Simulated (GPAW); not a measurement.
**bithiophene-5,5'-dithiol between two Ir chains: a series of junctions**

Aim: how the conductance and the thermopower change along a series of junctions, bithiophene-5,5'-dithiol between two Ir chains.

Program: GPAW 26.7.0. Level of theory: GPAW LCAO, PAW setups; Landauer transmission from Green's functions with principal layers (ASE), zero bias. Results are calculated unless marked as measured.

**1. Set-up**

The cell holds 30 atoms: 14 Ir, 4 S, 4 H and 8 C. Cell: a = 15.231 Å, b = 9.000 Å, c = 43.061 Å, α = 90.0°, β = 90.0°, γ = 90.0°. Regions: left lead, 7 atoms (7 Ir); channel, 16 atoms (4 S, 4 H and 8 C); right lead, 7 atoms (7 Ir). Vacuum lies along a and b. The structure is stacked along c, and the current runs across the ab planes.

**2. Junction, box 15.2 × 9 Å, twist 0 degrees**

The structure changes from member to member while basis and functional stay, so that the trend is less open to errors of the level than any single value.

File run.py:

```python
import json
import numpy as np
from ase import Atoms
from ase.transport.calculators import TransportCalculator
from gpaw import GPAW, FermiDirac
from gpaw.lcao.tools import get_lcao_hamiltonian
from scipy.linalg import eigh

# The junction with lead layers at both ends, along the third cell vector
device = Atoms(
    ['Ir', 'Ir', 'Ir', 'Ir', 'Ir', 'Ir', 'Ir', 'S', 'H', 'C', 'C', 'C', 'H', 'S', 'C', 'C', 'H', 'C', 'S', 'C', 'C', 'H', 'S', 'Ir', 'Ir', 'Ir', 'Ir', 'Ir', 'Ir', 'Ir'],
    positions=[
        [7.61539, 4.50000, 1.15000],
        [7.61539, 4.50000, 3.45000],
        [7.61539, 4.50000, 5.75000],
        [7.61539, 4.50000, 8.05000],
        [7.61539, 4.50000, 10.35000],
        [7.61539, 4.50000, 12.65000],
        [7.61539, 4.50000, 14.95000],
        [7.09001, 4.49999, 17.29179],
        [10.15165, 4.49999, 17.46529],
        [9.64815, 4.49999, 18.42413],
        [8.28188, 4.49999, 18.57785],
        [10.32731, 4.49999, 19.68044],
        [11.40717, 4.49999, 19.76868],
        [7.83085, 4.49999, 20.22056],
        [9.46425, 4.49999, 20.76443],
        [9.79697, 4.49999, 22.17658],
        [11.98078, 4.49999, 22.19971],
        [11.05375, 4.49999, 22.76074],
        [8.57801, 4.50000, 23.39355],
        [11.00722, 4.50000, 24.18760],
        [9.71666, 4.50000, 24.65880],
        [11.88233, 4.49999, 24.82637],
        [9.23874, 4.50000, 26.34364],
        [7.61539, 4.50000, 28.11133],
        [7.61539, 4.50000, 30.41133],
        [7.61539, 4.50000, 32.71133],
        [7.61539, 4.50000, 35.01133],
        [7.61539, 4.50000, 37.31133],
        [7.61539, 4.50000, 39.61133],
        [7.61539, 4.50000, 41.91133]],
    cell=[[15.23078, 0.0, 0.0], [0.0, 9.0, 0.0], [0.0, 0.0, 43.06133]],
    pbc=True)

# One principal layer of the lead: the first 5 atoms of the device
lead = Atoms(
    ['Ir', 'Ir', 'Ir', 'Ir', 'Ir'],
    positions=[
        [7.61539, 4.50000, 1.15000],
        [7.61539, 4.50000, 3.45000],
        [7.61539, 4.50000, 5.75000],
        [7.61539, 4.50000, 8.05000],
        [7.61539, 4.50000, 10.35000]],
    cell=[[15.23078, 0.0, 0.0], [0.0, 9.0, 0.0], [0.0, 0.0, 11.5]],
    pbc=True)

settings = dict(mode='lcao', basis='dzp', xc='PBE', h=0.2,
                occupations=FermiDirac(0.1), maxiter=250,
                mixer=dict(beta=0.1, nmaxold=8, weight=100.0),
                convergence=dict(density=0.0001))
energies = np.arange(-2, 2 + 1e-9, 0.05)
eta = 0.0001
n1, n2 = 1, 1
# k and -k transmit alike, so half of the mesh across the current serves
mesh = [(i, j) for i in range(n1) for j in range(n2) if (i, j) <= (-i % n1, -j % n2)]
weights = np.array([1 if (i, j) == (-i % n1, -j % n2) else 2 for i, j in mesh]) / (n1 * n2)


def ground_state(atoms, size, txt):
    atoms.calc = GPAW(kpts={'size': size, 'gamma': True}, symmetry={'tolerance': 1e-3}, txt=txt, **settings)
    atoms.get_potential_energy()
    return atoms.calc.get_fermi_level()


def blocks(atoms, fermi, points, nz, cells):
    """H - E_F S and S between cell 0 and the cells above it, at each point across the current."""
    kz = np.arange(nz) / nz
    calc = atoms.calc.fixed_density(kpts=[(*k, z) for k in points for z in kz], symmetry='off', txt=None)
    H, S = get_lcao_hamiltonian(calc)
    H = (H - fermi * S).reshape(len(H), len(points), nz, *S.shape[1:])
    S = S.reshape(H.shape[1:])
    phases = [np.exp(-2j * np.pi * kz * R) / nz for R in cells]
    return [(np.einsum('skzij,z->ksij', H, p), np.einsum('kzij,z->kij', S, p)) for p in phases]


def pair(a, b):
    return np.block([[a, b], [b.T.conj(), a]])


def count_channels(h, s, cells, nk=240):
    """Half the number of times that the lead's bands cross each energy, unfolded to its shortest repeat."""
    b = len(h) // cells
    bands = []
    for k in (np.arange(nk + 1) + 0.5) / nk:
        hk, sk = h[:b, :b].copy(), s[:b, :b].copy()
        for R in range(1, cells):
            phase, block = np.exp(2j * np.pi * k * R), slice(R * b, (R + 1) * b)
            hk += h[:b, block] * phase + (h[:b, block] * phase).T.conj()
            sk += s[:b, block] * phase + (s[:b, block] * phase).T.conj()
        w, u = eigh(sk)
        x = u[:, w > 1e-5] / w[w > 1e-5]**0.5  # drop near-dependent combinations
        bands.append(np.r_[eigh(x.T.conj() @ hk @ x, eigvals_only=True), [1e9] * (w <= 1e-5).sum()])
    below = np.array(bands)[:, :, None] < energies
    return (below[1:] != below[:-1]).sum((0, 1)) / 2


fermi_lead = ground_state(lead, (1, 1, 10), 'lead.txt')
fermi_device = ground_state(device, (1, 1, 2), 'device.txt')
T, channels, eigen, tail, misfit, shifts = [], [], [], 0.0, 0.0, []
for first in range(0, len(mesh), 123):
    points = [(i / n1, j / n2) for i, j in mesh[first:first + 123]]
    (H0k, S0k), (H1k, S1k), (H2k, _) = blocks(lead, fermi_lead, points, 5, range(3))
    [(Hk, Sk)] = blocks(device, fermi_device, points, 2, [0])
    tail = max(tail, abs(H2k).max())
    for H0, S0, H1, S1, H, S in zip(H0k, S0k, H1k, S1k, Hk, Sk):
        n = len(S0)
        # Shift the lead onto the potential of the device's first layer
        shift = ((H[:, 0, 0] - H0[:, 0, 0]) / S0[0, 0]).real.mean()
        shifts.append(shift)
        misfit = max(misfit, abs(H[:, :n, :n] - H0 - shift * S0).max())
        Tk, Ck, Ek = [], [], []
        for s in range(len(H)):
            t = s % len(H0)  # a lead without moments serves both spins
            h1, s1 = pair(H0[t] + shift * S0, H1[t] + shift * S1), pair(S0, S1)
            leads = dict(h1=h1, s1=s1, energies=energies, eta=eta, eta1=eta, eta2=eta)
            calc = TransportCalculator(h=H[s], s=S, eigenchannels=3, **leads)
            Tk.append(calc.get_transmission())
            Ek.append(np.sort(calc.eigenchannels_ne, axis=0)[::-1])
            Ck.append(count_channels(h1, s1, 10))
        T.append(Tk)
        channels.append(Ck)
        eigen.append(Ek)
T, channels = np.array(T), np.array(channels)
mean, open_channels = np.einsum('kse,k->se', T, weights), np.einsum('kse,k->se', channels, weights)

print(f'basis functions: device {len(S)}, principal layer {n}')
print(f'Fermi level: lead {fermi_lead:.4f} eV, device {fermi_device:.4f} eV; lead shifted by {np.mean(shifts):.4f} eV')
print(f'largest coupling past the next layer {tail:.2e} eV, largest misfit of the first layer {misfit:.3f} eV')
print('  E-E_F (eV)   ' + 'T (one spin)  channels')
for e, t, c in zip(energies, mean.T, open_channels.T):
    print(f'{e:10.3f}  ', *[f'{x:11.4e}' for x in t], *[f'{x:9.4f}' for x in c])

kT = 8.617333e-5 * 300
fine = np.linspace(energies[0], energies[-1], 4001)
both = np.exp(np.interp(fine, energies, np.log(np.maximum(mean.sum(0) * 2 / len(mean), 1e-30))))
fermi = lambda mu: 1 / (1 + np.exp(np.clip((fine - mu) / kT, -200, 200)))
slope = fermi(0) * (1 - fermi(0)) / kT
G = np.trapezoid(both * slope, fine) / 2
seebeck = -np.trapezoid(both * slope * fine, fine) / (2 * G * 300) * 1e6
print(f'conductance at 300 K: {G:.5g} G0 a cell; thermopower {seebeck:.4g} uV/K')
bias = [0.1, 0.2, 0.5, 1.0, 1.5, 2.0]
current = [38.74 * np.trapezoid(both * (fermi(V / 2) - fermi(-V / 2)), fine) for V in bias]
for V, I in zip(bias, current):
    print(f'current from the zero-bias T(E) at {V} V: {I:.5g} uA')
zero = abs(energies).argmin()
json.dump(dict(energies=energies.tolist(), T=mean.tolist(), channels=open_channels.tolist(), G=G, seebeck=seebeck,
               bias=bias, current=current, tail=tail, misfit=misfit, shift=np.mean(shifts), n_device=len(S), n_lead=n,
               fermi=[fermi_lead, fermi_device], energy=device.get_potential_energy(),
               moments=device.get_magnetic_moments().tolist(), mesh=mesh, weights=weights.tolist(),
               T_k=T[:, :, zero].tolist(), eigen=np.array(eigen[0]).tolist()), open('result.json', 'w'))
```

Command:

```console
> OMP_NUM_THREADS=1 OPENBLAS_NUM_THREADS=1 python run.py
```

Output:

```text
basis functions: device 554, principal layer 135
Fermi level: lead -4.5007 eV, device -4.2052 eV; lead shifted by -0.0187 eV
largest coupling past the next layer 1.48e-06 eV, largest misfit of the first layer 0.189 eV
  E-E_F (eV)   T (one spin)  [channel counts left out]
    -2.000    2.7428e-01
    -1.950    2.3377e-01
    -1.900    7.2792e-01
    -1.850    5.2885e-01
    -1.800    5.5574e-01
    -1.750    6.2031e-01
    -1.700    7.0600e-01
    -1.650    8.0372e-01
    -1.600    8.9867e-01
    -1.550    9.6725e-01
    -1.500    9.8298e-01
    -1.450    9.3086e-01
    -1.400    8.1541e-01
    -1.350    6.4321e-01
    -1.300    6.8764e-01
    -1.250    7.3568e-01
[...]
1.650    1.8311e-02
     1.700    1.7570e-02
     1.750    1.6299e-02
     1.800    1.4081e-02
     1.850    1.0185e-02
     1.900    3.3108e-03
     1.950    3.7284e-08
     2.000    5.6523e-08
conductance at 300 K: 0.7929 G0 a cell; thermopower -5.932 uV/K
current from the zero-bias T(E) at 0.1 V: 6.163 uA
current from the zero-bias T(E) at 0.2 V: 12.399 uA
current from the zero-bias T(E) at 0.5 V: 28.781 uA
current from the zero-bias T(E) at 1.0 V: 48.832 uA
current from the zero-bias T(E) at 1.5 V: 68.834 uA
current from the zero-bias T(E) at 2.0 V: 86.754 uA
```

Wall time 4.9 min (1 thread of AMD EPYC 9R14 (Zen 4), shared host); peak memory 2.2 GiB.

This step gave:

```
conductance                                    : 0.7929 G₀
largest coupling past the next principal layer : 1.48e-6 eV
largest misfit of the first principal layer    : 0.1893 eV
shift that aligns the lead                     : -0.01865 eV
basis functions of the junction                : 554
basis functions of a principal layer           : 135
transmission at the Fermi level (one spin)     : 0.7872
```

One spin. Transmission, zone mean against energy, zero at the Fermi level:

energy (eV), transmission, zone mean and a bar:
```
    -2.00      0.274 ########
    -1.90      0.728 ######################
    -1.80      0.556 #################
    -1.70      0.706 #####################
    -1.55      0.967 #############################
    -1.50      0.983 ##############################
    -1.45      0.931 ############################
    -1.35      0.643 ###################
    -1.25      0.736 ######################
    -1.15      0.793 ########################
    -1.05      0.793 ########################
    -0.90      0.869 ##########################
    -0.80      0.954 #############################
    -0.70      0.991 ##############################
    -0.60      0.970 #############################
    -0.50      0.900 ###########################
    -0.40      0.833 #########################
    -0.25      0.659 ####################
    -0.15      0.701 #####################
    -0.05      0.769 #######################
     0.00      0.787 ########################
     0.05      0.806 ########################
     0.10      0.954 #############################
     0.15      0.885 ###########################
     0.25      0.451 ##############
     0.40      0.178 #####
     0.50      0.109 ###
     0.60      0.073 ##
     0.70      0.053 ##
     0.80      0.040 #
     0.90      0.032 #
     1.05      0.026 #
     1.15      0.023 #
     1.25      0.021 #
     1.35      0.020 #
     1.45      0.020 #
     1.55      0.019 #
     1.70      0.018 #
     1.80      0.014 
     1.90      0.003 
     2.00      0.000
```

Not self-consistent under bias; the bias window is split evenly. Current through one cell, from the zero-bias transmission against bias:

```csv
bias (V),"current through one cell, from the zero-bias transmission (μA)"
0.100,6.16
0.200,12.4
0.500,28.8
1.000,48.8
1.500,68.8
2.000,86.8
```

Table of transmission of the three most open eigenchannels by energy, zero at the Fermi level:

```csv
energy (eV),channel 1,channel 2,channel 3
-2.00,0.274,8.5e-5,1.6e-5
-1.85,0.529,1.2e-4,1.9e-5
-1.70,0.706,1.3e-4,1.9e-5
-1.60,0.899,1.3e-4,1.8e-5
-1.45,0.931,1.2e-4,1.8e-5
-1.30,0.687,1.3e-4,2.3e-5
-1.15,0.793,1.7e-4,2.3e-5
-1.05,0.793,1.7e-4,2.1e-5
-0.90,0.869,2.0e-4,2.0e-5
-0.75,0.977,2.3e-4,1.8e-5
-0.60,0.970,2.7e-4,1.7e-5
-0.50,0.900,2.9e-4,1.6e-5
-0.35,0.778,3.1e-4,1.5e-5
-0.20,0.658,4.0e-4,1.5e-5
-0.05,0.769,2.6e-4,1.3e-5
0.00,0.787,2.1e-4,1.3e-5
0.05,0.806,1.7e-4,1.2e-5
0.20,0.644,8.9e-5,1.0e-5
0.35,0.236,7.8e-5,8.6e-6
0.50,0.109,6.8e-5,7.1e-6
0.60,0.0730,6.3e-5,6.1e-6
0.75,0.0455,5.2e-5,4.6e-6
0.90,0.0324,2.7e-5,1.9e-6
1.05,0.0256,3.0e-5,1.6e-6
1.15,0.0230,3.3e-5,1.5e-6
1.30,0.0207,3.8e-5,1.2e-6
1.45,0.0196,4.2e-5,9.3e-7
1.60,0.0187,4.6e-5,6.4e-7
1.70,0.0175,4.7e-5,4.5e-7
1.85,0.0101,3.7e-5,1.7e-7
2.00,5.6e-8,2.0e-10,0
```

Couplings past the next layer reach 1.5e-6 eV, small enough to drop; the matrix elements of the cell's first layer differ from the bulk lead's by up to 0.19 eV. That layer keeps its own values in the calculation, and only beyond it is the lead taken as perfect. The Fermi levels of lead and junction count from different zeros of potential, one for each periodic cell; with both set to zero, the small remaining shift is what aligns them. Without spin-orbit coupling, which is large for these atoms, channel counts and T are those of the scalar-relativistic bands. By hand: G = 0.7929 × 77.48 μS = 61.4 μS, a resistance of 16.3 kΩ; at 0.1 V a linear junction would pass 6.14 μA, and the integral over the bias window gives 6.16 μA.

**3. Member of the series, box 15.2 × 9 Å: twist = 15**

The cell differs from the one that the last finished run ended in (a 15.231 → 15.185 Å).

run.py, as its differences from that of step 2:

```diff
@@ -12,33 +12,33 @@
     positions=[
-        [7.61539, 4.50000, 1.15000],
-        [7.61539, 4.50000, 3.45000],
-        [7.61539, 4.50000, 5.75000],
-        [7.61539, 4.50000, 8.05000],
-        [7.61539, 4.50000, 10.35000],
-        [7.61539, 4.50000, 12.65000],
-        [7.61539, 4.50000, 14.95000],
-        [7.09001, 4.49999, 17.29179],
-        [10.15165, 4.49999, 17.46529],
-        [9.64815, 4.49999, 18.42413],
-        [8.28188, 4.49999, 18.57785],
-        [10.32731, 4.49999, 19.68044],
-        [11.40717, 4.49999, 19.76868],
-        [7.83085, 4.49999, 20.22056],
-        [9.46425, 4.49999, 20.76443],
-        [9.79697, 4.49999, 22.17658],
-        [11.98078, 4.49999, 22.19971],
-        [11.05375, 4.49999, 22.76074],
-        [8.57801, 4.50000, 23.39355],
-        [11.00722, 4.50000, 24.18760],
-        [9.71666, 4.50000, 24.65880],
-        [11.88233, 4.49999, 24.82637],
-        [9.23874, 4.50000, 26.34364],
-        [7.61539, 4.50000, 28.11133],
-        [7.61539, 4.50000, 30.41133],
-        [7.61539, 4.50000, 32.71133],
-        [7.61539, 4.50000, 35.01133],
-        [7.61539, 4.50000, 37.31133],
-        [7.61539, 4.50000, 39.61133],
-        [7.61539, 4.50000, 41.91133]],
-    cell=[[15.23078, 0.0, 0.0], [0.0, 9.0, 0.0], [0.0, 0.0, 43.06133]],
+        [7.59272, 4.50000, 1.15000],
+        [7.59272, 4.50000, 3.45000],
+        [7.59272, 4.50000, 5.75000],
+        [7.59272, 4.50000, 8.05000],
+        [7.59272, 4.50000, 10.35000],
+        [7.59272, 4.50000, 12.65000],
+        [7.59272, 4.50000, 14.95000],
+        [7.07748, 4.71804, 17.28388],
+        [10.09779, 4.22890, 17.48925],
+        [9.60368, 4.38838, 18.43968],
+        [8.25646, 4.62516, 18.57844],
+        [10.27688, 4.37736, 19.69915],
+        [11.34223, 4.20700, 19.79854],
+        [7.81590, 4.83076, 20.21109],
+        [9.42844, 4.60593, 20.77052],
+        [9.76034, 4.66430, 22.18165],
+        [11.93543, 4.85976, 22.20005],
+        [11.01230, 4.78837, 22.76296],
+        [8.54668, 4.58016, 23.40101],
+        [10.96646, 4.81317, 24.18963],
+        [9.68123, 4.70750, 24.66354],
+        [11.83831, 4.90428, 24.82638],
+        [9.20582, 4.69902, 26.34906],
+        [7.59272, 4.50000, 28.11493],
+        [7.59272, 4.50000, 30.41493],
+        [7.59272, 4.50000, 32.71493],
+        [7.59272, 4.50000, 35.01493],
+        [7.59272, 4.50000, 37.31493],
+        [7.59272, 4.50000, 39.61493],
+        [7.59272, 4.50000, 41.91493]],
+    cell=[[15.18543, 0.0, 0.0], [0.0, 9.0, 0.0], [0.0, 0.0, 43.06493]],
     pbc=True)
@@ -49,8 +49,8 @@
     positions=[
-        [7.61539, 4.50000, 1.15000],
-        [7.61539, 4.50000, 3.45000],
-        [7.61539, 4.50000, 5.75000],
-        [7.61539, 4.50000, 8.05000],
-        [7.61539, 4.50000, 10.35000]],
-    cell=[[15.23078, 0.0, 0.0], [0.0, 9.0, 0.0], [0.0, 0.0, 11.5]],
+        [7.59272, 4.50000, 1.15000],
+        [7.59272, 4.50000, 3.45000],
+        [7.59272, 4.50000, 5.75000],
+        [7.59272, 4.50000, 8.05000],
+        [7.59272, 4.50000, 10.35000]],
+    cell=[[15.18543, 0.0, 0.0], [0.0, 9.0, 0.0], [0.0, 0.0, 11.5]],
     pbc=True)
```

Output:

```text
basis functions: device 554, principal layer 135
Fermi level: lead -4.4980 eV, device -4.2047 eV; lead shifted by -0.0178 eV
largest coupling past the next layer 1.48e-06 eV, largest misfit of the first layer 0.178 eV
  E-E_F (eV)   T (one spin)  [channel counts left out]
    -2.000    2.5375e-01
    -1.950    1.9924e-01
    -1.900    5.9960e-01
    -1.850    4.8316e-01
    -1.800    5.1390e-01
    -1.750    5.7644e-01
    -1.700    6.6012e-01
    -1.650    7.5928e-01
    -1.600    8.6278e-01
    -1.550    9.4907e-01
    -1.500    9.8839e-01
    -1.450    9.5646e-01
    -1.400    8.4921e-01
    -1.350    6.6665e-01
    -1.300    7.0607e-01
    -1.250    7.6070e-01
[...]
1.650    1.5877e-02
     1.700    1.5138e-02
     1.750    1.3955e-02
     1.800    1.1988e-02
     1.850    8.6484e-03
     1.900    2.9008e-03
     1.950    8.0713e-07
     2.000    4.1426e-07
conductance at 300 K: 0.79716 G0 a cell; thermopower -7.762 uV/K
current from the zero-bias T(E) at 0.1 V: 6.1938 uA
current from the zero-bias T(E) at 0.2 V: 12.433 uA
current from the zero-bias T(E) at 0.5 V: 28.481 uA
current from the zero-bias T(E) at 1.0 V: 47.906 uA
current from the zero-bias T(E) at 1.5 V: 67.635 uA
current from the zero-bias T(E) at 2.0 V: 85.654 uA
```

The job ended after 4.7 min (1 thread; peak memory 2.2 GiB).

This step gave:

| Property | Result |
| --- | --- |
| conductance | 0.7972 G₀ |
| largest misfit of the first principal layer | 0.1777 eV |
| shift that aligns the lead | -0.01779 eV |
| transmission at the Fermi level (one spin) | 0.7892 |

One spin. Transmission, zone mean against energy, zero at the Fermi level:

```csv
energy (eV),"transmission, zone mean"
-2.00,0.254
-1.90,0.600
-1.85,0.483
-1.70,0.660
-1.60,0.863
-1.50,0.988
-1.45,0.956
-1.30,0.706
-1.15,0.804
-1.05,0.808
-0.90,0.879
-0.75,0.980
-0.70,0.989
-0.60,0.958
-0.50,0.884
-0.35,0.761
-0.20,0.647
-0.05,0.756
0.00,0.789
0.05,0.837
0.10,0.959
0.20,0.615
0.35,0.220
0.50,0.101
0.60,0.0674
0.75,0.0420
0.90,0.0297
1.05,0.0234
1.15,0.0210
1.30,0.0187
1.45,0.0174
1.60,0.0164
1.70,0.0151
1.85,0.00865
2.00,4.1e-7
```

Not self-consistent under bias; the bias window is split evenly. The current through one cell, from the zero-bias transmission by bias:

```csv
bias (V),"current through one cell, from the zero-bias transmission (μA)"
0.100,6.19
0.200,12.4
0.500,28.5
1.000,47.9
1.500,67.6
2.000,85.7
```

Table of transmission of the three most open eigenchannels by energy, zero at the Fermi level:

```csv
energy (eV),channel 1,channel 2,channel 3
-2.000,0.254,1.6e-4,1.7e-5
-1.800,0.514,9.5e-5,1.3e-5
-1.600,0.863,1.0e-4,1.5e-5
-1.400,0.849,8.9e-5,1.5e-5
-1.200,0.774,1.4e-4,1.9e-5
-1.000,0.807,1.6e-4,1.7e-5
-0.800,0.959,2.2e-4,1.5e-5
-0.600,0.957,2.6e-4,1.4e-5
-0.400,0.818,2.9e-4,1.2e-5
-0.200,0.646,3.9e-4,1.2e-5
0.000,0.789,2.0e-4,1.0e-5
0.200,0.615,8.5e-5,8.3e-6
0.400,0.165,7.1e-5,6.7e-6
0.600,0.0674,5.9e-5,5.1e-6
0.800,0.0369,4.2e-5,3.2e-6
1.000,0.0251,2.6e-5,1.3e-6
1.200,0.0200,3.0e-5,1.1e-6
1.400,0.0177,3.4e-5,7.5e-7
1.600,0.0163,3.9e-5,4.3e-7
1.800,0.0120,3.6e-5,1.4e-7
2.000,4.1e-7,6.3e-11,0
```

The conductance, 0.797 G₀, lies 0.5 % above that of the member before.

(Continued in part 2 of 4.)

[Logs are printed without paths, hosts, clocks, repeated set-up lines and the standing remarks that a program may print on its own settings, such as how far it seeks lower states.]

[Hosts, paths, dates, database ids (printed as entryN), source tags and the programs' standing remarks are cut or masked in the printed files.]
